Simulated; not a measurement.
# Puckered GeS monolayer in a perpendicular field, part 3 of 4

What dipole does a perpendicular field induce in the puckered GeS monolayer, and does the gap follow? A positive field points along +c.

Plane-wave DFT, PBE-D3(BJ), built-in PAW (the session's first sound run).

So far, gap along the path (eV): step 3 (single point, field 0) 1.58; step 5 (field -0.1 V/Å) 1.58; step 6 (field 0.2 V/Å) 1.58; step 7 (field -0.2 V/Å) 1.58; step 8 (field 0.35 V/Å) 1.57.

## Step 9: Response, atoms held

This step: plane-wave DFT, PBE-D3(BJ), built-in PAW; response to a field along the normal, atoms held.

The dipoles give the slope, and the difference of two potentials shows where the field is screened.

This step gave:

```
equivalent conductor thickness p/(ε₀AE) : 4.870 Å
distance between the outer atoms        : 2.559 Å
```

The dipole of the cell by applied field:

| applied field (V/Å) | dipole of the cell (e·Å) |
| --- | --- |
| -0.200 | -0.0850 |
| -0.100 | -0.0425 |
| 0.000 | -2.4e-6 |
| 0.100 | 0.0425 |
| 0.200 | 0.0850 |
| 0.350 | 0.149 |

Local field over the applied field, running mean. From the potentials at -0.1 and 0.1 V/Å; running mean over 2.5 Å. Local field over applied field against z:

```
z (Å)  local field over applied field
 4.14                           0.999
 4.57                           0.998
 5.00                           0.996
 5.43                           0.989
 5.85                           0.973
 6.28                           0.937
 6.71                           0.864
 7.14                           0.740
 7.57                           0.582
 8.00                           0.424
 8.42                           0.287
 8.85                           0.167
 9.28                          0.0831
 9.71                          0.0566
10.14                          0.0643
10.42                          0.0643
10.85                          0.0566
11.28                          0.0831
11.71                           0.167
12.14                           0.287
12.56                           0.424
12.99                           0.582
13.42                           0.740
13.85                           0.864
14.28                           0.937
14.71                           0.973
15.13                           0.989
15.56                           0.996
15.99                           0.998
16.42                           0.999
```

Electrons, planar mean, per unit field. The induced electron density by z:

```csv
z (Å),induced electron density (e/Å³ per V/Å)
4.14,2.5e-6
4.57,6.8e-6
5.00,1.8e-5
5.43,4.8e-5
5.85,1.2e-4
6.28,3.0e-4
6.71,7.1e-4
7.14,0.00155
7.57,0.00295
8.00,0.00412
8.42,0.00279
8.85,-1.5e-4
9.28,-9.6e-4
9.71,6.7e-4
10.14,3.9e-4
10.42,-3.9e-4
10.85,-6.7e-4
11.28,9.6e-4
11.71,1.5e-4
12.14,-0.00279
12.56,-0.00412
12.99,-0.00295
13.42,-0.00155
13.85,-7.1e-4
14.28,-3.0e-4
14.71,-1.2e-4
15.13,-4.8e-5
15.56,-1.8e-5
15.99,-6.8e-6
16.42,-2.5e-6
```

The smaller of the gaps on the path and on the k-mesh, counted as 0 under 0.03 eV. The gap stays at 1.58 eV for applied field from -0.2 to 0.35 V/Å.

By hand: between -0.1 and 0.1 V/Å the dipole changes by 0.08503 e·Å, a slope of 0.4251 e·Å²/V. A perfect conductor of thickness t has p = ε₀AEt, so t = 180.95 × 0.4251 / 15.798 = 4.87 Å (e/ε₀ = 180.95 V·Å, A in Å²).

The induced dipole is that of a conductor 4.87 Å thick.

## Step 10: Relaxing in the field, field 0.1 V/Å

This step: plane-wave DFT, PBE-D3(BJ), built-in PAW.

Now the atoms may follow the field. A weak field makes forces of meV/Å to tens of meV/Å, so the force tolerance is set well below the usual one.

The input, input.yaml:

```yaml
crystal:
  lattice:
    - [4.2949512378, 0.0, 0.0]
    - [0.0, 3.67822532, 0.0]
    - [0.0, 0.0, 20.5589450469]
  atoms:
    - { symbol: Ge, position: [0.0582212934, 0.0, 0.4377656528] }
    - { symbol: S, position: [0.4417787066, 0.5, 0.4476439633] }
    - { symbol: S, position: [0.9417787066, 0.0, 0.5523560367] }
    - { symbol: Ge, position: [0.5582212934, 0.5, 0.5622343472] }
kpoints:
  mp_grid: { grid: [8, 8, 1] }
hamiltonian:
  xc: pbe
  dispersion: d3bj
scf:
  occupations: { method: fermi_dirac, width: 0.02585 }
  convergence: { dr2_threshold: 1.0e-10 }
efield:
  axis: 3
  dipole_correction: true
  ramp_position: 0.97
  ramp_width: 0.06
  amplitude: 0.1
relax:
  f_tol: 0.001
  max_steps: 60
output:
  write_potential: true
  write_density: true
  volumetric_format: npy
```

Run with:

```bash
$ dft run input.yaml --threads 2 --pin off --max-ram 3072MiB --backend cpu --events-out ev --progress --plain --runs-dir out
```

Numbers of over 12 decimals in the logs are rounded to 6 here.

Output:

```text
[...]
Crystal: 4 atoms, lattice volume = 324.786 Å³
Basis set: ecut = 420 eV, 6379 PW (Γ), exchange–correlation on 60×50×288 points (8 copies of the dense FFT grid, shifted against one another)
Bands: 24, of which v1, the nominal top of the filled ones, is band 20 counted from 1 (19 counted from 0)
Symmetry: 2 space group operations
k-points: 25 of 64 (time reversal used)
[...]
SCF iter   1: F=—  HF=-10396.410446 eV  |F-HF|=—  |Δ(HF+E_count)|=         —  Δρ=1.88e-2  dr2=1.92e0  ethr=3.10e-3  p=0.044 e·Å  D=2.47e-2 V/Å  ΔV_dip=-0.51 eV  dr2_dipole=2.01e-5  V_vac-E_F(+/−)=5.98/4.65 eV  ⟨swp⟩=7.4  Hψ=2998  notcnv=0
[...]
SCF iter  12: F=-10395.908564 eV  HF=-10395.908564 eV  |F-HF|=1.47e-10  |Δ(HF+E_count)|=  1.26e-10  Δρ=5.85e-8  dr2=1.16e-11  ethr=1.00e-12  p=0.043 e·Å  D=2.37e-2 V/Å  ΔV_dip=-0.49 eV  dr2_dipole=3.27e-14  V_vac-E_F(+/−)=4.73/3.38 eV  ⟨swp⟩=7.0  Hψ=3071  notcnv=0
SCF 1 converged in 12 iterations: F = -10395.908564 eV  dr2 = 1.16e-11
[...]
relax step   1: F+E_penalty+E_count = -10395.90856414 eV  Δ(F+E_penalty+E_count) = +0.000e0 eV  max|allowed force component| = 2.538e-2 eV/Å  Δτ_max = 0.0000 Å  (12 SCF iters, accepted)
[...]
SCF iter   7: F=-10395.908623 eV  HF=-10395.908623 eV  |F-HF|=2.60e-10  |Δ(HF+E_count)|=  9.90e-10  Δρ=1.42e-7  dr2=4.65e-11  ethr=1.00e-12  p=0.044 e·Å  D=2.43e-2 V/Å  ΔV_dip=-0.50 eV  dr2_dipole=4.07e-13  V_vac-E_F(+/−)=4.72/3.38 eV  ⟨swp⟩=7.0  Hψ=3143  notcnv=0
SCF 2 converged in 7 iterations: F = -10395.908623 eV  dr2 = 4.65e-11
relax step   2: F+E_penalty+E_count = -10395.90862261 eV  Δ(F+E_penalty+E_count) = -5.846e-5 eV  max|allowed force component| = 5.979e-3 eV/Å  Δτ_max = 0.0018 Å  (7 SCF iters, accepted)
SCF iter   1: F=—  HF=-10395.908710 eV  |F-HF|=—  |Δ(HF+E_count)|=         —  Δρ=3.11e-5  dr2=3.57e-6  ethr=1.12e-6  p=0.044 e·Å  D=2.43e-2 V/Å  ΔV_dip=-0.50 eV  dr2_dipole=1.84e-7  V_vac-E_F(+/−)=4.72/3.38 eV  ⟨swp⟩=2.0  Hψ=1160  notcnv=0
[...]
SCF iter   6: F=-10395.908634 eV  HF=-10395.908634 eV  |F-HF|=4.07e-10  |Δ(HF+E_count)|=   1.48e-9  Δρ=1.53e-7  dr2=6.33e-11  ethr=1.00e-12  p=0.044 e·Å  D=2.44e-2 V/Å  ΔV_dip=-0.50 eV  dr2_dipole=3.05e-12  V_vac-E_F(+/−)=4.72/3.38 eV  ⟨swp⟩=7.0  Hψ=3196  notcnv=0
SCF 3 converged in 6 iterations: F = -10395.908634 eV  dr2 = 6.33e-11
relax step   3: F+E_penalty+E_count = -10395.90863399 eV  Δ(F+E_penalty+E_count) = -1.139e-5 eV  max|allowed force component| = 2.818e-3 eV/Å  Δτ_max = 0.0011 Å  (6 SCF iters, accepted)
SCF iter   1: F=—  HF=-10395.908709 eV  |F-HF|=—  |Δ(HF+E_count)|=         —  Δρ=1.61e-5  dr2=1.14e-6  ethr=2.40e-8  p=0.044 e·Å  D=2.44e-2 V/Å  ΔV_dip=-0.50 eV  dr2_dipole=1.03e-7  V_vac-E_F(+/−)=4.72/3.38 eV  ⟨swp⟩=2.0  Hψ=1257  notcnv=0
[...]
SCF iter   6: F=-10395.908636 eV  HF=-10395.908636 eV  |F-HF|=2.82e-10  |Δ(HF+E_count)|=  9.82e-10  Δρ=1.10e-7  dr2=3.59e-11  ethr=1.00e-12  p=0.044 e·Å  D=2.44e-2 V/Å  ΔV_dip=-0.50 eV  dr2_dipole=4.83e-14  V_vac-E_F(+/−)=4.72/3.38 eV  ⟨swp⟩=5.6  Hψ=3343  notcnv=0
SCF 4 converged in 6 iterations: F = -10395.908636 eV  dr2 = 3.59e-11
relax step   4: F+E_penalty+E_count = -10395.90863571 eV  Δ(F+E_penalty+E_count) = -1.719e-6 eV  max|allowed force component| = 2.746e-4 eV/Å  Δτ_max = 0.0007 Å  (6 SCF iters, accepted)
[...]
the band table was solved once a step of the walk had ended and its energy, with any forces and stress, was formed, with the checks that follow a solve (2983 applications of the Hamiltonian). They found nothing against the state; the energy, forces and stress were not computed again (output.eigenvalues in the input reference)
SCF converged after 6 iterations
Free energy (F): -10395.908636 eV
[...]
Internal energy: -10395.908636 eV  (E = F + TS)
E sigma→0 (E₀):  -10395.908636 eV
Fermi energy:    -0.970284 eV
Dipole field:    D = 0.024448 V/Å  (p = 0.043881 e·Å, saw-weighted, corrected)
Work function:   not extracted (applied field tilts the vacuum); planar V_es + V_field profile in the machine report
[...]
--- Forces (eV/Å), atoms counted from 1 ---
  atom   1  Ge     0.00027459     0.00000000    -0.00022334
  atom   2  S     -0.00022036     0.00000000     0.00017316
  atom   3  S     -0.00019431     0.00000000    -0.00014985
  atom   4  Ge     0.00013996     0.00000000     0.00020063
  max |Σ_I F_I| component: 5.96e-7 eV/Å
--- Band table (eV; the first three rows and the last of 25) ---
  k-point 0: bands = [... 16 lower, -4.8521, -3.4917, -3.4177, -1.8954, -0.1008, 1.1362, 1.8390, 2.4455]
  k-point 1: bands = [... 16 lower, -4.9518, -3.7092, -3.1527, -1.9821, 0.0266, 1.5257, 1.7275, 2.3058]
  k-point 2: bands = [... 16 lower, -4.7496, -3.7908, -2.8257, -2.2761, 0.4197, 0.4471, 1.6440, 1.9231]
  k-point 24: bands = [... 16 lower, -5.4994, -5.4956, -3.1749, -3.1743, 1.7840, 1.7850, 3.1003, 3.1028]
--- Relaxed structure (4 steps of the walk, 4 accepted, 0 SCFs on fresh bases) ---
  F+E_penalty+E_count = -10395.90863571 eV   max|allowed force component| = 2.746e-4 eV/Å
  atoms:
    - { symbol: Ge, position: [0.058196, 0.0, 0.437819] }
    - { symbol: S, position: [0.441470, 0.5, 0.447573] }
    - { symbol: S, position: [0.941902, 0.0, 0.552297] }
    - { symbol: Ge, position: [0.558432, 0.5, 0.562311] }
```

It took 25 s on 2 threads of Arm Neoverse V2, shared host; peak memory 0.52 GiB.

Hardly anything moved in the relaxation; the energy changed by under 0.2 meV an atom.

This step gave:

```yaml
gap_on_the_k_mesh: 1.587 eV
dipole_along_the_normal: 0.04388 e·Å
```

The relaxation took 4 steps and lowered the energy by 7.2e-5 eV; the largest force on the free atoms ends at 2.8e-4 eV/Å.

The dipole is 0.0439 e·Å, and the gap on the mesh 1.587 eV.

## Step 11: Relaxing in the field, field -0.1 V/Å

The opposite sign, again from the field-free geometry; the difference of the two cancels what relaxes without a field.

Edit input.yaml of step 10 so:

```diff
@@ -23,3 +23,3 @@
   ramp_width: 0.06
-  amplitude: 0.1
+  amplitude: -0.1
 relax:
```

Output:

```text
[...]
Crystal: 4 atoms, lattice volume = 324.786 Å³
Basis set: ecut = 420 eV, 6379 PW (Γ), exchange–correlation on 60×50×288 points (8 copies of the dense FFT grid, shifted against one another)
Bands: 24, of which v1, the nominal top of the filled ones, is band 20 counted from 1 (19 counted from 0)
Symmetry: 2 space group operations
k-points: 25 of 64 (time reversal used)
[...]
k-point 24: bands = [... 16 lower, -5.4994, -5.4956, -3.1749, -3.1743, 1.7840, 1.7850, 3.1003, 3.1028]
--- Relaxed structure (4 steps of the walk, 4 accepted, 0 SCFs on fresh bases) ---
  F+E_penalty+E_count = -10395.90863571 eV   max|allowed force component| = 2.754e-4 eV/Å
  atoms:
    - { symbol: Ge, position: [0.058432, 0.0, 0.437689] }
    - { symbol: S, position: [0.441902, 0.5, 0.447703] }
    - { symbol: S, position: [0.941470, 0.0, 0.552427] }
    - { symbol: Ge, position: [0.558196, 0.5, 0.562181] }
[key lines of the parts left out:]
SCF converged after 6 iterations
Free energy (F): -10395.908636 eV
Fermi energy:    -0.970284 eV
Dipole field:    D = -0.024448 V/Å  (p = -0.043881 e·Å, saw-weighted, corrected)
```

Wall time 25 s (2 threads); peak memory 0.52 GiB; 50 s of CPU time.

Hardly anything moved in the relaxation; the energy changed by under 0.2 meV an atom.

This step gave:

```yaml
dipole_along_the_normal: -0.04388 e·Å
```

The relaxation took 4 steps and lowered the energy by 7.2e-5 eV; the largest force on the free atoms ends at 2.8e-4 eV/Å.

The dipole is -0.0439 e·Å, and the gap on the mesh 1.587 eV.

## Step 12: Response, atoms relaxed

This step: plane-wave DFT, PBE-D3(BJ), built-in PAW; response to a field along the normal, atoms relaxed.

The same analysis on the two relaxed runs holds the ionic part too; their mesh is coarser, so small differences from the held value can come from that.

This step gave:

```
equivalent conductor thickness p/(ε₀AE) : 5.026 Å
```

Dipole of the cell against applied field:

| applied field (V/Å) | dipole of the cell (e·Å) |
| --- | --- |
| -0.1000 | -0.0439 |
| 0.1000 | 0.0439 |

Local field over the applied field, running mean. From the potentials at -0.1 and 0.1 V/Å; running mean over 2.5 Å. Local field over applied field against z:

z (Å), local field over applied field and a bar from the least value:
```
      4.5      0.999 ##############################
      5.0      0.996 ##############################
      5.5      0.988 ##############################
      6.0      0.966 #############################
      6.5      0.913 ###########################
      7.0      0.804 ########################
      7.5      0.587 ##################
      8.0      0.388 ############
      8.5      0.244 #######
      9.0      0.095 ###
      9.5     -0.002 
     10.0      0.055 ##
     10.5      0.054 ##
     11.0      0.000 
     11.5      0.078 ##
     12.0      0.230 #######
     12.5      0.367 ###########
     13.0      0.564 #################
     13.5      0.779 #######################
     14.0      0.904 ###########################
     14.5      0.962 #############################
     15.0      0.986 ##############################
     15.5      0.995 ##############################
     16.0      0.998 ##############################
```

Electrons, planar mean, per unit field. The induced electron density by z:

```csv
z (Å),induced electron density (e/Å³ per V/Å)
4.14,3.2e-6
4.43,5.4e-6
4.85,1.2e-5
5.14,2.5e-5
5.43,4.7e-5
5.85,1.2e-4
6.14,2.1e-4
6.42,3.7e-4
6.85,8.5e-4
7.14,0.00139
7.42,0.00215
7.85,0.00338
8.14,0.00358
8.42,-0.00124
8.85,-0.0329
9.14,0.0322
9.42,0.0181
9.85,-1.4e-4
10.14,-4.9e-4
10.42,4.9e-4
10.71,1.4e-4
11.14,-0.0181
11.42,-0.0322
11.71,0.0329
12.14,0.00124
12.42,-0.00358
12.71,-0.00338
13.13,-0.00215
13.42,-0.00139
13.71,-8.5e-4
14.13,-3.7e-4
14.42,-2.1e-4
14.71,-1.2e-4
15.13,-4.7e-5
15.42,-2.5e-5
15.70,-1.2e-5
16.13,-5.4e-6
16.42,-3.2e-6
```

The induced dipole is that of a conductor 5.03 Å thick.

## Step 13: With spin-orbit coupling, k-mesh 8×8×1

This step: plane-wave DFT, PBE, fully relativistic PAW with spin-orbit coupling.

Heavy atoms split their bands by spin-orbit coupling, so this run uses fully relativistic files and two-component states.

input.yaml, the sections that differ from step 11:

```yaml
kpoints:
  mp_grid: { grid: [8, 8, 1] }
  band_path:
    path:
      - [0, 0, 0]
      - [0.5, 0, 0]
      - [0.5, 0.5, 0]
      - [0, 0, 0]
      - [0, 0.5, 0]
      - [0.5, 0.5, 0]
    npoints: 16
hamiltonian:
  xc: pbe
  pseudopotentials: { kind: paw_fr }
magnetization:
  noncollinear: true
  spin_orbit: true
scf:
  occupations: { method: fermi_dirac, width: 0.02585 }
  convergence: { dr2_threshold: 1.0e-09 }
efield:
  axis: 3
  dipole_correction: true
  ramp_position: 0.97
  ramp_width: 0.06
  amplitude: 0
# crystal, output: as in step 11
# relax: removed
```

Output:

```text
[...]
non-collinear run that drives no moment, with spin-orbit: no starting moment large enough to seed its density (crystal.atoms[].spin), no starting occupations that ask for one, no magnetisation constraint and no magnetic field, so the semilocal B_xc is pinned to zero
Crystal: 4 atoms, lattice volume = 324.786 Å³
Basis set: ecut = 420 eV, 6379 PW (Γ)
Bands: 48, of which v1, the nominal top of the filled ones, is band 40 counted from 1 (39 counted from 0)
Symmetry: 2 space group operations + 2 with time reversal
k-points: 25 of 64 (time reversal used)
Projection manifold: j_resolved (fully-relativistic pseudo-atomic orbitals)
[...]
SCF iter   1: F=—  HF=-10395.730425 eV  |F-HF|=—  |Δ(HF+E_count)|=         —  Δρ=1.88e-2  dr2=1.91e0  dr2_m=0.00e0 (ungated)  ethr=3.10e-3  |M|=0.00e0 ∫|m|=0.00e0 μB  |m|>n=0.0e0 m-floor=0.0e0 τ_xc=0.0e0  β_m=0.30  p=0.000 e·Å  D=5.60e-15 V/Å  ΔV_dip=-0.00 eV  dr2_dipole=2.42e-10  V_vac-E_F(+/−)=5.35/5.35 eV  ⟨swp⟩=7.9  Hψ=5781  notcnv=0
[...]
spin=Noncollinear: Resta preconditioning applied to the charge; magnetization (m_x, m_y, m_z) channels mix plain (no charge-response kernel on spin).
SCF iter   2: F=—  HF=-10395.307391 eV  |F-HF|=—  |Δ(HF+E_count)|=   4.23e-1  Δρ=1.08e-2  dr2=4.46e-1  dr2_m=0.00e0 (ungated)  ethr=3.10e-3  |M|=0.00e0 ∫|m|=0.00e0 μB  |m|>n=0.0e0 m-floor=0.0e0 τ_xc=0.0e0  β_m=0.43  p=-0.000 e·Å  D=-4.32e-6 V/Å  ΔV_dip=0.00 eV  dr2_dipole=1.81e-9  V_vac-E_F(+/−)=4.88/4.88 eV  ⟨swp⟩=2.0  Hψ=1732  notcnv=0  defer=78
[...]
SCF iter  11: F=-10395.230563 eV  HF=-10395.230563 eV  |F-HF|=4.73e-11  |Δ(HF+E_count)|=   1.12e-9  Δρ=1.44e-7  dr2=7.92e-11  dr2_m=0.00e0 (ungated)  ethr=2.50e-12  |M|=0.00e0 ∫|m|=0.00e0 μB  |m|>n=0.0e0 m-floor=0.0e0 τ_xc=0.0e0  p=0.000 e·Å  D=3.21e-7 V/Å  ΔV_dip=-0.00 eV  dr2_dipole=4.42e-14  V_vac-E_F(+/−)=4.09/4.09 eV  ⟨swp⟩=12.1  Hψ=4229  notcnv=0
SCF 1 converged in 11 iterations: F = -10395.230563 eV  dr2 = 7.92e-11
[...]
SCF converged after 11 iterations
Magnetization: |M| = 0.0000 μB,  M = (+0.0000, +0.0000, +0.0000) μB
Absolute magnetization: 0.0000 μB (∫|m|)
  site 0: m = (+0.0000, +0.0000, +0.0000) μB, |m| = 0.0000 μB  (R = 0.99 Å)
  site 1: m = (+0.0000, +0.0000, +0.0000) μB, |m| = 0.0000 μB  (R = 0.99 Å)
  site 2: m = (+0.0000, +0.0000, +0.0000) μB, |m| = 0.0000 μB  (R = 0.99 Å)
  site 3: m = (+0.0000, +0.0000, +0.0000) μB, |m| = 0.0000 μB  (R = 0.99 Å)
Free energy (F): -10395.230563 eV
[...]
Internal energy: -10395.230563 eV  (E = F + TS)
E sigma→0 (E₀):  -10395.230563 eV
Fermi energy:    -0.979790 eV
Dipole field:    D = 0.000000 V/Å  (p = 0.000000 e·Å, saw-weighted, corrected)
Work function:   Φ+ = 4.0907 eV   Φ− = 4.0907 eV
[...]
--- Band table (eV; the first three rows and the last of 25) ---
  k-point 0: bands = [... 36 lower, -3.4024, -3.4024, -1.8950, -1.8950, -0.1015, -0.1015, 1.1377, 1.1377, ... 4 higher]
  k-point 1: bands = [... 36 lower, -3.1892, -3.1191, -1.9834, -1.9800, 0.0253, 0.0259, 1.4634, 1.5863, ... 4 higher]
  k-point 2: bands = [... 36 lower, -2.8529, -2.8030, -2.2787, -2.2714, 0.3537, 0.4065, 0.4760, 0.4897, ... 4 higher]
  k-point 24: bands = [... 36 lower, -3.1944, -3.1944, -3.1567, -3.1567, 1.7629, 1.7629, 1.8050, 1.8050, ... 4 higher]
```

Run time: 2.6 min. Hardware: 2 threads; peak memory 1.5 GiB.

This step gave:

```yaml
gap_on_the_k_mesh: 1.552 eV
dipole_along_the_normal: 1.78e-7 e·Å
gap_along_the_path: 1.544 eV
smallest_direct_gap_along_the_path: 1.794 eV
electron_affinity_upper_face: 3.330 eV
gap_the_smaller_of_path_and_mesh: 1.544 eV
```

The electronic bands at the labelled points (eV, zero at the Fermi level of the run, which the smearing sets inside the gap):

| point | band 37 | band 38 | band 39 | band 40 | band 41 | band 42 | band 43 | band 44 |
| --- | --- | --- | --- | --- | --- | --- | --- | --- |
| Γ | -2.42 | -2.42 | -0.92 | -0.92 | 0.88 | 0.88 | 2.12 | 2.12 |
| halfway | -1.58 | -1.58 | -1.30 | -1.30 | 1.43 | 1.43 | 1.68 | 1.68 |
| X | -1.19 | -1.19 | -1.19 | -1.19 | 1.47 | 1.47 | 1.47 | 1.47 |
| halfway | -1.89 | -1.89 | -1.85 | -1.85 | 2.40 | 2.40 | 2.49 | 2.49 |
| S | -2.21 | -2.21 | -2.18 | -2.18 | 2.74 | 2.74 | 2.78 | 2.78 |
| halfway | -2.04 | -2.04 | -1.31 | -1.31 | 1.54 | 1.55 | 2.06 | 2.08 |
| Γ | -2.42 | -2.42 | -0.92 | -0.92 | 0.88 | 0.88 | 2.12 | 2.12 |
| halfway | -1.87 | -1.82 | -1.30 | -1.29 | 1.33 | 1.39 | 1.46 | 1.47 |
| Y | -1.83 | -1.83 | -1.80 | -1.80 | 1.05 | 1.05 | 1.09 | 1.09 |
| halfway | -2.09 | -2.07 | -2.05 | -2.04 | 1.90 | 1.95 | 1.95 | 1.98 |
| S | -2.21 | -2.21 | -2.18 | -2.18 | 2.74 | 2.74 | 2.78 | 2.78 |

The gap is 1.54 eV, with the valence edge 4.87 eV and the conduction edge 3.33 eV under the upper vacuum level.

## Step 14: With spin-orbit coupling, k-mesh 8×8×1, field 0.3 V/Å

The same in a field along the normal.

Edit input.yaml of step 13 so:

```diff
@@ -12,11 +12,3 @@
   mp_grid: { grid: [8, 8, 1] }
-  band_path:
-    path:
-      - [0, 0, 0]
-      - [0.5, 0, 0]
-      - [0.5, 0.5, 0]
-      - [0, 0, 0]
-      - [0, 0.5, 0]
-      - [0.5, 0.5, 0]
-    npoints: 16
+  band_path: { path: [[0, 0, 0], [0.12, 0, 0]], npoints: 24 }
 hamiltonian:
@@ -35,3 +27,3 @@
   ramp_width: 0.06
-  amplitude: 0
+  amplitude: 0.3
 output:
```

Output:

```text
[...]
Crystal: 4 atoms, lattice volume = 324.786 Å³
Basis set: ecut = 420 eV, 6379 PW (Γ)
Bands: 48, of which v1, the nominal top of the filled ones, is band 40 counted from 1 (39 counted from 0)
Symmetry: 2 space group operations + 2 with time reversal
k-points: 25 of 64 (time reversal used)
[...]
k-point 1: bands = [... 36 lower, -3.1938, -3.1237, -1.9878, -1.9843, 0.0069, 0.0080, 1.4562, 1.5785, ... 4 higher]
  k-point 2: bands = [... 36 lower, -2.8581, -2.8081, -2.2829, -2.2751, 0.3437, 0.3918, 0.4641, 0.4833, ... 4 higher]
  k-point 24: bands = [... 36 lower, -3.2003, -3.2003, -3.1597, -3.1597, 1.7416, 1.7416, 1.8129, 1.8129, ... 4 higher]
[key lines of the parts left out:]
SCF converged after 11 iterations
Magnetization: |M| = 0.0000 μB,  M = (+0.0000, +0.0000, +0.0000) μB
Free energy (F): -10395.249696 eV
Fermi energy:    -0.984626 eV
Dipole field:    D = 0.071086 V/Å  (p = 0.127590 e·Å, saw-weighted, corrected)
```

The job ended after 1.8 min (2 threads; peak memory 1.5 GiB; 3.7 min of CPU time).

Numbers from this step:

| Item | Value |
| --- | --- |
| gap on the k-mesh | 1.549 eV |
| dipole along the normal | 0.1276 e·Å |
| gap along the path | 1.779 eV |
| smallest direct gap along the path | 1.779 eV |
| gap, the smaller of path and mesh | 1.549 eV |

The dipole is 0.128 e·Å, and the gap 1.549 eV.

(Continued in part 4 of 4.)

[Logs are printed without paths, hosts, clocks, repeated set-up lines and the standing remarks that a program may print on its own settings, such as how far it seeks lower states.]

[Hosts, paths, dates, database ids (printed as entryN), source tags and the programs' standing remarks are cut or masked in the printed files.]

[Maps of the electrostatic potential energy from the program leave out the sawtooth potential of an applied field or a dipole correction, so their vacuum need not be flat; planar profiles and work functions include it.]
